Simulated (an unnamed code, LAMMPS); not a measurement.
**A faulty run on Ca2+ TFSI- in trimethyl phosphate and sulfolane at 300 K (80 atoms)**

Program: the unnamed code. The cell: 14 C, 18 O, 2 P, 26 H, 5 S, 2 N, 12 F and 1 Ca.

input.yaml reads:

```yaml
crystal:
  lattice:
    - [10.14587, 0.0, 0.0]
    - [0.0, 10.14587, 0.0]
    - [0.0, 0.0, 10.14587]
  atoms:
    - { symbol: C, position: [0.4814, 0.0802, 0.04994] }
    - { symbol: O, position: [0.43137, 0.96042, 0.00026] }
    - { symbol: P, position: [0.53705, 0.85069, 0.9467] }
    - { symbol: O, position: [0.64211, 0.8072, 0.04421] }
    - { symbol: O, position: [0.60242, 0.91994, 0.81687] }
    - { symbol: C, position: [0.51112, 0.94813, 0.70836] }
    - { symbol: O, position: [0.45032, 0.73158, 0.88952] }
    - { symbol: C, position: [0.3794, 0.66404, 0.99017] }
    - { symbol: H, position: [0.55673, 0.064, 0.12106] }
    - { symbol: H, position: [0.52425, 0.1336, 0.97062] }
    - { symbol: H, position: [0.39498, 0.12944, 0.09404] }
    - { symbol: H, position: [0.47878, 0.85842, 0.66084] }
    - { symbol: H, position: [0.56102, 0.99756, 0.62604] }
    - { symbol: H, position: [0.42736, 0.00648, 0.75102] }
    - { symbol: H, position: [0.30378, 0.60161, 0.95688] }
    - { symbol: H, position: [0.44836, 0.59575, 0.05285] }
    - { symbol: H, position: [0.3438, 0.74666, 0.05389] }
    - { symbol: C, position: [0.89455, 0.97944, 0.69596] }
    [... 56 atom lines left out ...]
    - { symbol: O, position: [0.83035, 0.26016, 0.60721] }
    - { symbol: C, position: [0.06966, 0.31195, 0.6679] }
    - { symbol: F, position: [0.14854, 0.24908, 0.5822] }
    - { symbol: F, position: [0.0443, 0.23294, 0.77091] }
    - { symbol: F, position: [0.13752, 0.41189, 0.7133] }
    - { symbol: Ca, position: [0.84481, 0.69986, 0.11011] }
kpoints:
  mp_grid: { grid: [1, 1, 1] }
hamiltonian:
  xc: pbe
  dispersion: d3bj
scf:
  occupations: { method: fermi_dirac, width: 0.025 }
  eigensolver: { kind: { support_functions: { accuracy: fast } } }
  max_iter: 100
output:
  forces: true
```

Command:

```bash
$ dft run input.yaml --threads 4 --pin off --max-ram 8192MiB --backend cpu --events-out ev --progress --plain --runs-dir out
```

What it wrote:

```text
Error: YAML parse error: error: line 94 column 47: unknown variant `fast`, expected one of low, medium, high
  --> <input>:94:47
   |
92 | scf:
93 |   occupations: { method: fermi_dirac, width: 0.025 }
94 |   eigensolver: { kind: { support_functions: { accuracy: fast } } }
   |                                               ^ unknown variant `fast`, expected one of low, medium, high
95 |   max_iter: 100
96 | output:
   |
```

Run time: 0.02 s. Hardware: 4 threads of Arm Neoverse V2, shared host; peak memory 0.022 GiB.

What is at fault here, and what would mend it?

An unknown accuracy word: support_functions.accuracy = "fast".

The fix is to type low, medium or high.

The program refused it before any cycle.

[Logs are printed without paths, hosts, clocks, repeated set-up lines and the standing remarks that a program may print on its own settings, such as how far it seeks lower states.]

[Hosts, paths, dates, database ids (printed as entryN), source tags and the programs' standing remarks are cut or masked in the printed files.]
